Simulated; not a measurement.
# Offsets and T(E) for GaN/AlN, part 2 of 6

Wanted: offsets, T(E) and decay with thickness for GaN/AlN. The lead is GaN zinc blende(001) and the layer set into it AlN zinc blende(001), on a common net of side 3.217 Å (+0.0 % and +3.4 % against typed lattice constants near PBE's). Layer spacings come from each crystal relaxed along the normal on that net, and the joins take bond lengths estimated from both crystals. The first steps treat the bulk crystals alone. A measured valence offset exists (0.60 eV, GaN higher) and is compared at the end.

PBE DFT, plane waves, PAW files (the session's first sound run).

So far. Step 3 (Band edges, strain 0, crystal GaN zinc blende(001)): The searched edges give 1.54 eV, as on the mesh.

**4. Relaxing along the normal, strain 0.0341, crystal AlN zinc blende(001)**

System of this step: AlN. The structure is tetragonal, space group I-4m2 (No. 119). Conventional cell: a = 3.217 Å, b = 3.217 Å, c = 4.295 Å, α = 90.00°, β = 90.00°, γ = 90.00°. Nearest to Al lie 4 N at 1.93 Å. N has 4 Al at 1.93 Å nearest. Farther neighbours and most contacts between anions are not listed.

The crystal is held to the common net and relaxed along the normal.

input.yaml reads:

```yaml
crystal:
  lattice:
    - [3.2173358544, 0.0, 0.0]
    - [0.0, 3.2173358544, 0.0]
    - [0.0, 0.0, 4.295]
  atoms:
    - { symbol: Al, position: [0.0, 0.0, 0.0] }
    - { symbol: "N", position: [0.5, 0.0, 0.25] }
    - { symbol: Al, position: [0.5, 0.5, 0.5] }
    - { symbol: "N", position: [0.0, 0.5, 0.75] }
kpoints:
  mp_grid: { grid: [8, 8, 6] }
scf:
  occupations: { method: fixed }
  max_iter: 120
hamiltonian:
  xc: pbe
output: {}
relax:
  f_tol: 0.01
  max_steps: 40
  cell: { fix: [a, b, angles] }
```

On the command line:

```
> dft run input.yaml --threads 8 --pin off --max-ram 20480MiB --backend cpu --events-out ev --progress --plain --runs-dir out
```

Numbers of over 12 decimals in the logs are rounded to 6 here.

The log of the run:

```text
[...]
Crystal: 4 atoms, lattice volume = 44.459 Å³
Basis set: ecut = 420 eV, 855 PW (Γ), exchange–correlation on 48×48×60 points (8 copies of the dense FFT grid, shifted against one another)
Bands: 12, of which v1, the nominal top of the filled ones, is band 8 counted from 1 (7 counted from 0)
Symmetry: 16 space group operations
[...]
k-points: 60 of 384 (time reversal used)
[...]
SCF iter   1: F=—  HF=-1848.342754 eV  |F-HF|=—  |Δ(HF+E_count)|=         —  Δρ=6.87e-4  dr2=9.47e-5  ethr=1.77e-3  ⟨swp⟩=4.9  Hψ=3953  notcnv=0  defer=77
[...]
SCF iter   6: F=-1848.343164 eV  HF=-1848.343164 eV  |F-HF|=6.43e-11  |Δ(HF+E_count)|=   9.26e-9  Δρ=5.88e-7  dr2=5.96e-11  ethr=1.85e-10  ⟨swp⟩=1.9  Hψ=2377  notcnv=0
SCF 1 converged in 6 iterations: F = -1848.343164 eV  dr2 = 5.96e-11
[...]
relax step   1: F+E_penalty+E_count = -1848.34316355 eV  Δ(F+E_penalty+E_count) = +0.000e0 eV  max|allowed force component| = 6.939e-17 eV/Å  Δτ_max = 0.0000 Å  P = -7.476 GPa  Ω = 44.459 Å³  fix = [a, b, alpha, beta, gamma]  reactions: a -9.687, b -9.687 GPa  (6 SCF iters, dr2 threshold 1.00e-7 eV, accepted)
Crystal: 4 atoms, lattice volume = 44.125 Å³
Basis set: ecut = 420 eV, 847 PW (Γ), exchange–correlation on 48×48×60 points (8 copies of the dense FFT grid, shifted against one another)
[...]
SCF iter   4: F=-1848.348773 eV  HF=-1848.348773 eV  |F-HF|=1.18e-7  |Δ(HF+E_count)|=   2.58e-6  Δρ=2.53e-5  dr2=1.54e-7  ethr=2.50e-9  ⟨swp⟩=2.4  Hψ=2556  notcnv=0
SCF 2 converged in 4 iterations: F = -1848.348773 eV  dr2 = 1.54e-7
relax step   2: F+E_penalty+E_count = -1848.34877292 eV  Δ(F+E_penalty+E_count) = -5.609e-3 eV  max|allowed force component| = 1.856e-16 eV/Å  Δτ_max = 0.0000 Å  P = -6.262 GPa  Ω = 44.125 Å³  energy of the carried Pulay correction = +9.955e-4 eV  fix = [a, b, alpha, beta, gamma]  reactions: a -8.705, b -8.705 GPa  (4 SCF iters, dr2 threshold 4.00e-7 eV, accepted)
Crystal: 4 atoms, lattice volume = 43.852 Å³
[...]
SCF iter   4: F=-1848.350767 eV  HF=-1848.350767 eV  |F-HF|=9.13e-8  |Δ(HF+E_count)|=   2.33e-6  Δρ=2.20e-5  dr2=1.18e-7  ethr=2.50e-9  ⟨swp⟩=2.2  Hψ=2537  notcnv=0
SCF 3 converged in 4 iterations: F = -1848.350767 eV  dr2 = 1.18e-7
[...]
relax step   3: F+E_penalty+E_count = -1848.35076725 eV  Δ(F+E_penalty+E_count) = -1.994e-3 eV  max|allowed force component| = 1.769e-16 eV/Å  Δτ_max = 0.0000 Å  P = -5.244 GPa  Ω = 43.852 Å³  energy of the carried Pulay correction = +1.815e-3 eV  fix = [a, b, alpha, beta, gamma]  reactions: a -7.864, b -7.864 GPa  (4 SCF iters, dr2 threshold 4.00e-7 eV, accepted)
[...]
relax step   4: F+E_penalty+E_count = -1848.34920150 eV  Δ(F+E_penalty+E_count) = +1.566e-3 eV  max|allowed force component| = 1.639e-16 eV/Å  Δτ_max = 0.0000 Å  P = -5.307 GPa  Ω = 43.852 Å³  fix = [a, b, alpha, beta, gamma]  reactions: a -7.904, b -7.904 GPa  stress off target by 1.13e-1 GPa on what of the cell is left free  SCF on the basis re-selected at this cell (its energy is not comparable with the rows above)  (5 SCF iters)
[...]
relax step   5: F+E_penalty+E_count = -1848.34927690 eV  Δ(F+E_penalty+E_count) = -7.541e-5 eV  max|allowed force component| = 1.492e-16 eV/Å  Δτ_max = 0.0000 Å  P = -5.223 GPa  Ω = 43.830 Å³  energy of the carried Pulay correction = +6.744e-5 eV  fix = [a, b, alpha, beta, gamma]  reactions: a -7.834, b -7.834 GPa  (4 SCF iters, dr2 threshold 3.20e-8 eV, accepted)
[...]
SCF iter   4: F=-1848.349180 eV  HF=-1848.349180 eV  |F-HF|=5.25e-11  |Δ(HF+E_count)|=  8.36e-10  Δρ=4.49e-7  dr2=2.24e-11  ethr=1.00e-12  ⟨swp⟩=2.7  Hψ=2650  notcnv=0
SCF 6 converged in 4 iterations: F = -1848.349180 eV  dr2 = 2.24e-11
relax step   6: F+E_penalty+E_count = -1848.34917963 eV  Δ(F+E_penalty+E_count) = +9.727e-5 eV  max|allowed force component| = 1.110e-16 eV/Å  Δτ_max = 0.0000 Å  P = -5.224 GPa  Ω = 43.830 Å³  fix = [a, b, alpha, beta, gamma]  reactions: a -7.835, b -7.835 GPa  stress off target by 4.13e-3 GPa on what of the cell is left free  SCF on the basis re-selected at this cell (its energy is not comparable with the rows above)  (4 SCF iters)
[...]
SCF converged after 4 iterations
Free energy (F): -1848.349180 eV
[...]
Internal energy: -1848.349180 eV  (E = F + TS)
E sigma→0 (E₀):  -1848.349180 eV
Fermi energy:    6.645641 eV
[...]
--- Stress (GPa, compression-positive) ---
       -7.834626       0.000000      -0.000000
        0.000000      -7.834626       0.000000
       -0.000000       0.000000      -0.004125
  P = ⅓ Tr σ = -5.2245 GPa (-52.245 kbar)
--- Relaxed structure (4 steps of the walk, 4 accepted, 2 SCFs on fresh bases) ---
[...]
cell:  # Å, volume = 43.8296 Å³
    - [3.2173358544, 0.0, 0]
    - [0.0, 3.2173358544, 0]
    - [0, 0, 4.234234]
  atoms:
    - { symbol: Al, position: [0, 0, 0] }
    - { symbol: N, position: [0.500000, 0, 0.25] }
    - { symbol: Al, position: [0.500000, 0.500000, 0.5] }
    - { symbol: N, position: [0, 0.500000, 0.750000] }
```

Wall time 1.9 s (8 threads of Arm Neoverse V2, shared host); peak memory 0.38 GiB.

Relaxation path:

| step | energy less that of the first step (eV) | largest force component (eV/Å) | pressure (GPa) | volume (Å³) |
| --- | --- | --- | --- | --- |
| 1 | 0.0000 | 0.0000 | -7.48 | 44.46 |
| 2 | -0.0056 | 0.0000 | -6.26 | 44.12 |
| 3 | -0.0076 | 0.0000 | -5.24 | 43.85 |
| 4* | -0.0060 | 0.0000 | -5.31 | 43.85 |
| 5 | -0.0061 | 0.0000 | -5.22 | 43.83 |
| 6* | -0.0060 | 0.0000 | -5.22 | 43.83 |

Relaxation steps marked * repeat the geometry before them on a plane-wave basis chosen anew for their cell, so energy and pressure can jump there.

The run keeps the 16 symmetry operations that it works with, so distortions that break them were not tested.

| conventional cell, symmetrised | before | after | change |
| --- | --- | --- | --- |
| a (Å) | 3.217 | 3.217 | +0.0 % |
| b (Å) | 3.217 | 3.217 | +0.0 % |
| c (Å) | 4.295 | 4.234 | -1.4 % |
| volume (Å³/atom) | 11.11 | 10.96 | -1.4 % |

The relaxed structure:

```xyz
4
Lattice="3.2173 0.0000 0.0000 0.0000 3.2173 0.0000 0.0000 0.0000 4.2342" Properties=species:S:1:pos:R:3 pbc="T T T"
Al    0.0000    0.0000    0.0000
N     1.6087    0.0000    1.0586
Al    1.6087    1.6087    2.1171
N     0.0000    1.6087    3.1757
```

This step gave:

| Item | Value |
| --- | --- |
| free energy | -1848.3492 eV |
| Fermi energy | 6.646 eV |
| pressure | -5.224 GPa |

The cell shrank by 1.4 % in volume.

**5. Band edges, strain 0.0341, crystal AlN zinc blende(001)**

The band edges of the next crystal.

Edit input.yaml of step 4 so:

```diff
@@ -4,3 +4,3 @@
     - [0.0, 3.2173358544, 0.0]
-    - [0.0, 0.0, 4.295]
+    - [0.0, 0.0, 4.2342344535]
   atoms:
@@ -12,2 +12,3 @@
   mp_grid: { grid: [8, 8, 6] }
+  band_path: { path: [VBM, CBM], npoints: 24 }
 scf:
@@ -17,6 +18,7 @@
   xc: pbe
-output: {}
-relax:
-  f_tol: 0.01
-  max_steps: 40
-  cell: { fix: [a, b, angles] }
+output:
+  eigenvalues: true
+checkpoint:
+  write: AlN.run
+  compress: false
+  write_wavefunctions: false
```

The log of the run:

```text
[...]
Crystal: 4 atoms, lattice volume = 43.830 Å³
Basis set: ecut = 420 eV, 847 PW (Γ)
Bands: 12, of which v1, the nominal top of the filled ones, is band 8 counted from 1 (7 counted from 0)
Symmetry: 16 space group operations
[...]
k-points: 60 of 384 (time reversal used)
[...]
SCF iter   1: F=—  HF=-1848.348816 eV  |F-HF|=—  |Δ(HF+E_count)|=         —  Δρ=7.27e-4  dr2=1.15e-4  ethr=1.77e-3  ⟨swp⟩=4.8  Hψ=3958  notcnv=0  defer=81
[...]
SCF iter   6: F=-1848.349136 eV  HF=-1848.349136 eV  |F-HF|=1.61e-10  |Δ(HF+E_count)|=   8.48e-9  Δρ=9.41e-7  dr2=1.47e-10  ethr=5.05e-11  ⟨swp⟩=3.4  Hψ=3857  notcnv=0
SCF 1 converged in 6 iterations: F = -1848.349136 eV  dr2 = 1.47e-10
[...]
SCF converged after 6 iterations
Free energy (F): -1848.349136 eV
[...]
Internal energy: -1848.349136 eV  (E = F + TS)
E sigma→0 (E₀):  -1848.349136 eV
Fermi energy:    6.645673 eV
[...]
--- Band table (eV; the first three rows and the last of 60) ---
  k-point 0: bands = [... 4 lower, 4.3831, 6.3883, 6.3883, 6.6457, 9.6085, 10.1947, 14.0354, 18.5068]
  k-point 1: bands = [... 4 lower, 4.4945, 5.9933, 6.2233, 6.2233, 10.0949, 10.9211, 14.2464, 17.9810]
  k-point 2: bands = [... 4 lower, 4.8120, 4.8273, 5.8022, 5.8022, 11.3144, 12.1143, 14.8637, 16.8759]
  k-point 59: bands = [... 4 lower, 3.1545, 3.1545, 3.8489, 3.8489, 12.8873, 12.8873, 17.5258, 17.5258]
```

Elapsed: 1.1 s, on 8 threads; peak memory 0.35 GiB; 6.9 s of CPU time.

Numbers from this step:

| Quantity | Value |
| --- | --- |
| free energy | -1848.3491 eV |
| gap on the k-mesh | 2.963 eV |
| gap on path | 2.963 eV, by band count; negative where bands overlap |

Levels at VBM (eV): -4.48, -2.26, -2.26, -0.26, -0.26, 0.00, 2.96, 3.55, 7.39.

The searched edges give 2.96 eV, as on the mesh.

**6. T(E) of the stack, stack GaN 16 / AlN 2, barrier thickness 2.17 Å**

This step: PBE DFT, plane waves, PAW files; ballistic transmission by layer matching, the first crystal as both leads.

System of this step: GaN (16) / AlN (2). The cell holds 18 atoms: 8 Ga, 9 N and 1 Al. Cell: a = 3.217 Å, b = 3.217 Å, c = 20.433 Å, α = 85.5°, β = 85.5°, γ = 90.0°. Regions: 0: GaN, 16 atoms (8 Ga and 8 N); 1: AlN, 2 atoms (1 Al and 1 N). The structure's axis is c.

The layer is set into the first crystal, whose middle serves as both leads. T(E) is solved over a window about the lead's gap, at the wavevectors (0, 0).

input.yaml reads:

```yaml
crystal:
  lattice:
    - [3.2173358544, 0.0, 0.0]
    - [0.0, 3.2173358544, 0.0]
    - [1.6086679272, 1.6086679272, 20.3056333554]
  atoms:
    - { symbol: Ga, position: [0.0, 0.0, 0.0] }
    - { symbol: "N", position: [0.4720095909, -0.0279904091, 0.0559808182] }
    - { symbol: Ga, position: [0.4440191818, 0.4440191818, 0.1119616364] }
    - { symbol: "N", position: [-0.0839712273, 0.4160287727, 0.1679424546] }
    - { symbol: Ga, position: [-0.1119616364, -0.1119616364, 0.2239232729] }
    - { symbol: "N", position: [0.3600479545, -0.1399520455, 0.2799040911] }
    - { symbol: Ga, position: [0.3320575454, 0.3320575454, 0.3358849093] }
    - { symbol: "N", position: [-0.1959328638, 0.3040671362, 0.3918657275] }
    - { symbol: Ga, position: [-0.2239232729, -0.2239232729, 0.4478465457] }
    - { symbol: "N", position: [0.248086318, -0.251913682, 0.5038273639] }
    - { symbol: Ga, position: [0.2200959089, 0.2200959089, 0.5598081821] }
    - { symbol: "N", position: [-0.3078945002, 0.1921054998, 0.6157890004] }
    - { symbol: Ga, position: [-0.3358849093, -0.3358849093, 0.6717698186] }
    - { symbol: "N", position: [0.1361246816, -0.3638753184, 0.7277506368] }
    - { symbol: Ga, position: [0.1081342725, 0.1081342725, 0.783731455] }
    - { symbol: "N", position: [-0.4198561366, 0.0801438634, 0.8397122732] }
    - { symbol: Al, position: [-0.446676868, -0.446676868, 0.8933537361] }
    - { symbol: "N", position: [0.0272574931, -0.4727425069, 0.9454850139] }
kpoints:
  mp_grid: { grid: [8, 8, 1] }
scf:
  occupations: { method: fixed }
  max_iter: 120
hamiltonian:
  xc: pbe
output:
  eigenvalues: true
  transmission:
    leads: [[7, 9]]
    kpoints: [[0.0, 0.0]]
    e_range: [-1.5, 3.5]
    de: 0.06
  write_potential: true
  write_density: true
  volumetric_format: npy
```

The log of the run:

```text
Warning: crystal.symmetry: narrowed to the stabiliser of the k-point mesh — unitary ops 4 → 1; excluded 3 operations that carry a point of the 8×8×1 mesh (shift [0, 0, 0]) off the mesh (the run samples exactly the mesh kpoints.mp_grid names, as under crystal.symmetry.detect: false, and its converged state has the mesh's symmetry, not the crystal's; ε∞, the Born charges and the force constants of a linear response (`dielectric:` by the response, `phonons.method: dfpt`) are averaged over those of the crystal's operations that the state keeps within a tolerance, where `mesh_tensors`, `unaveraged_element` or `gamma_mean_max_change_ev_ang2` stands beside them; [rest of the remark cut]
[...]
Crystal: 18 atoms, lattice volume = 210.189 Å³
Basis set: ecut = 420 eV, 4079 PW (Γ)
Bands: 94, of which v1, the nominal top of the filled ones, is band 76 counted from 1 (75 counted from 0)
Symmetry: 1 space group operations
k-points: 34 of 64 (time reversal used)
[...]
SCF iter   1: F=—  HF=-34267.420711 eV  |F-HF|=—  |Δ(HF+E_count)|=         —  Δρ=8.11e-4  dr2=4.00e-3  ethr=1.77e-3  ⟨swp⟩=4.9  Hψ=9996  notcnv=0  defer=523
[...]
SCF iter   7: F=-34267.422001 eV  HF=-34267.422001 eV  |F-HF|=6.74e-9  |Δ(HF+E_count)|=   2.25e-7  Δρ=3.70e-6  dr2=2.63e-8  ethr=6.58e-11  ⟨swp⟩=11.5  Hψ=12901  notcnv=0
SCF 1 converged in 7 iterations: F = -34267.422001 eV  dr2 = 2.63e-8
[...]
transmission: 3 of 26 steps passed
transmission: 16 of 26 steps passed
transmission: 26 of 26 steps passed
SCF converged after 7 iterations
Free energy (F): -34267.422001 eV
[...]
Internal energy: -34267.422001 eV  (E = F + TS)
E sigma→0 (E₀):  -34267.422001 eV
Fermi energy:    8.981759 eV
[...]
--- Band table (eV; the first three rows and the last of 34) ---
  k-point 0: bands = [... 72 lower, 8.6741, 8.9631, 8.9800, 8.9818, 10.6931, 11.9016, 12.0794, 12.3332, ... 14 higher]
  k-point 1: bands = [... 72 lower, 8.6675, 8.7253, 8.7932, 8.9389, 11.5817, 12.2221, 12.4518, 12.8524, ... 14 higher]
  k-point 2: bands = [... 72 lower, 8.4331, 8.5003, 8.6073, 8.7907, 12.8086, 12.8971, 13.0952, 13.6782, ... 14 higher]
  k-point 33: bands = [... 72 lower, 6.3522, 6.3609, 6.4567, 6.4638, 12.2562, 12.4705, 12.6602, 13.2262, ... 14 higher]
--- Transmission ---
  basis      : 89 plane waves across, 26 finite elements along
  points     : 1, as listed
  energies   : 84 from -1.500000 to 3.480000 eV about the Fermi level, 0.060000 eV apart; the leads are filled to 0.855686 eV, and channels, transmission and decay are at 0.840000 eV
  crystal 0  : Ga1N1, at the sites [7, 9], period 2.2735 Å, over 18.19 Å; its Hamiltonian steps by up to 1.6 meV
    offset         : up to 0.0000 Å between an atom of the period and one for which it stands
    channels       : 0.000000e0 a spin
    conductance    : none, the energies end too early or step too widely for 300 K: set another output.transmission.e_range or a lower de, or, where they end at an eighth of basis.ecutwfc, a higher one
    slowest decay  : 0.1197 /Å at (0.0000, 0.0000)
  junction   : crystal 0 to crystal 0, 9.04 to 27.07 Å
    transmission   : 0.000000e0 a spin
[...]
```

Elapsed: 9.9 s, on 8 threads; peak memory 1.3 GiB; 76 s of CPU time.

A gap read on the k-mesh alone can miss the band edges.

This step gave:

| Item | Value |
| --- | --- |
| free energy | -34267.4220 eV |
| Fermi energy | 8.982 eV |
| gap on the k-mesh | 1.711 eV |
| potential step in the lower lead | 1.6 meV |
| slowest decay in the lead, at its filling level | 0.1197 Å⁻¹ |

One spin. Transmission, mean over the listed wavevectors against energy, zero at the highest filled level on the SCF mesh:

energy (eV), transmission, mean over the listed wavevectors and a bar:
```
   -1.380       2.26 ##############################
   -1.200       2.21 #############################
   -1.020       2.16 #############################
   -0.780       2.06 ###########################
   -0.600       1.96 ##########################
   -0.420       1.81 ########################
   -0.180       1.47 ###################
    0.000       0.83 ###########
    0.180       0.00 
    0.420       0.00 
    0.600       0.00 
    0.780       0.00 
    1.020       0.00 
    1.200       0.00 
    1.380       0.00 
    1.620       0.23 ###
    1.800       0.70 #########
    1.980       0.80 ###########
    2.220       0.85 ###########
    2.400       0.87 ############
    2.580       0.88 ############
    2.820       0.89 ############
    2.880       0.89 ############
    3.000       0.89 ############
    3.180       0.84 ###########
    3.420       1.12 ###############
```

Lower lead, k parallel (0, 0); values up to 1.5 1/Å, a degenerate pair printed once or twice; energies at which all values exceed this have no row. Im kz of the slowest decaying states against energy, zero at the highest filled level on the SCF mesh:

```csv
energy (eV),decay 1 (Å⁻¹),decay 2 (Å⁻¹),decay 3 (Å⁻¹),decay 4 (Å⁻¹)
-1.380,0.945,-,-,-
-1.200,0.923,-,-,-
-1.020,0.902,-,-,-
-0.780,0.873,-,-,-
-0.600,0.852,-,-,-
-0.420,0.831,-,-,-
-0.180,0.802,-,-,-
0.000,0.781,-,-,-
0.180,0.0648,0.168,0.168,0.759
0.420,0.102,0.282,0.282,0.730
0.600,0.115,0.339,0.339,0.708
0.780,0.120,0.385,0.385,0.685
1.020,0.116,0.434,0.434,0.654
1.200,0.105,0.466,0.466,0.629
1.380,0.0833,0.493,0.493,0.604
1.620,0.525,0.525,0.569,1.37
1.800,0.541,0.546,0.546,1.34
1.980,0.512,0.564,0.564,1.31
2.220,0.469,0.586,0.586,1.27
2.400,0.434,0.601,0.601,1.24
2.580,0.395,0.614,0.614,1.21
2.820,0.335,0.630,0.630,1.17
3.000,0.281,0.640,0.640,1.14
3.180,0.211,0.650,0.650,1.11
3.420,0.661,0.661,1.07,-
```

Lower lead, k parallel (0, 0). Re kz of states that move upwards against energy, zero at the highest filled level on the SCF mesh:

| energy (eV) | channel 1 (Å⁻¹) | channel 2 (Å⁻¹) | channel 3 (Å⁻¹) |
| --- | --- | --- | --- |
| -1.380 | -0.692 | -0.692 | -0.334 |
| -1.200 | -0.630 | -0.630 | -0.301 |
| -1.020 | -0.569 | -0.569 | -0.269 |
| -0.780 | -0.487 | -0.487 | -0.225 |
| -0.600 | -0.422 | -0.422 | -0.191 |
| -0.420 | -0.353 | -0.353 | -0.156 |
| -0.180 | -0.242 | -0.242 | -0.103 |
| 0.000 | -0.117 | -0.116 | -0.0485 |
| 0.180 | - | - | - |
| 0.420 | - | - | - |
| 0.600 | - | - | - |
| 0.780 | - | - | - |
| 1.020 | - | - | - |
| 1.200 | - | - | - |
| 1.380 | - | - | - |
| 1.620 | 0.0285 | - | - |
| 1.800 | 0.0918 | - | - |
| 1.980 | 0.133 | - | - |
| 2.220 | 0.180 | - | - |
| 2.400 | 0.213 | - | - |
| 2.580 | 0.245 | - | - |
| 2.820 | 0.288 | - | - |
| 3.000 | 0.319 | - | - |
| 3.180 | 0.352 | - | - |
| 3.420 | -1.32 | 0.395 | - |

At the listed wavevectors the lead's channels close after -0.00 eV and open again at +1.62 eV (grid energies). At +1.82 eV, 0.2 eV over the upper of these grid energies, the mean transmission is 0.72, and at -0.20 eV it is 1.5. In the worse lead the potential repeats within 1.6 meV, which the program lets pass.

[end of part 2 of 6]

[Logs are printed without paths, hosts, clocks, repeated set-up lines and the standing remarks that a program may print on its own settings, such as how far it seeks lower states.]

[Hosts, paths, dates, database ids (printed as entryN), source tags and the programs' standing remarks are cut or masked in the printed files.]
